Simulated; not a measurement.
Records of electronic-structure calculations.

```cif
data_sns
_symmetry_space_group_name_H-M 'P 1'
_symmetry_Int_Tables_number 1
_cell_length_a 4.1559
_cell_length_b 4.0611
_cell_length_c 26.9257
_cell_angle_alpha 90.000
_cell_angle_beta 90.000
_cell_angle_gamma 90.000
_cell_volume 454.44
loop_
_atom_site_label
_atom_site_type_symbol
_atom_site_fract_x
_atom_site_fract_y
_atom_site_fract_z
_atom_site_occupancy
Sn1 Sn 0.02991 0.00000 0.33425 1
S2 S 0.47376 0.50000 0.34464 1
S3 S 0.97390 0.00000 0.43047 1
Sn4 Sn 0.52243 0.50000 0.44090 1
Sn5 Sn 0.02243 0.00000 0.55910 1
S6 S 0.47390 0.50000 0.56953 1
S7 S 0.97376 0.00000 0.65536 1
Sn8 Sn 0.52991 0.50000 0.66575 1
_calc_subject 'Puckered SnS bilayer (AA) in a perpendicular field'
_calc_method 'plane-wave DFT, PBE-D3(BJ), built-in PAW (and 1 further level or step)'
_calc_program 'unnamed code'
_calc_settings_of_one_run 'cutoff 420 eV, 10×12×1 k-mesh, smearing width 0.02585 eV, 2 layers, stack puckered SnS bilayer (AA), PAW set soft 2'
_calc_cost '12 runs, 16 min in all on 4 threads of Arm Neoverse V1, shared host (the runs of this entry)'
_calc_notes 'The program’s warnings: xc potential rough in thin density. Semilocal functionals give gaps that are too small, and excitons are not included. Spin-orbit coupling is left out, which matters for the bands of elements this heavy.'
_calc_gap_without_field '1.05 eV'
_calc_ionisation_energy_upper_face '4.42 eV'
_calc_electron_affinity_upper_face '3.38 eV'
_calc_equivalent_conductor_thickness_atoms_held '10.9 Å'
```

[Logs are printed without paths, hosts, clocks, repeated set-up lines and the standing remarks that a program may print on its own settings, such as how far it seeks lower states.]

[Hosts, paths, dates, database ids (printed as entryN), source tags and the programs' standing remarks are cut or masked in the printed files.]

[Maps of the electrostatic potential energy from the program leave out the sawtooth potential of an applied field or a dipole correction, so their vacuum need not be flat; planar profiles and work functions include it.]
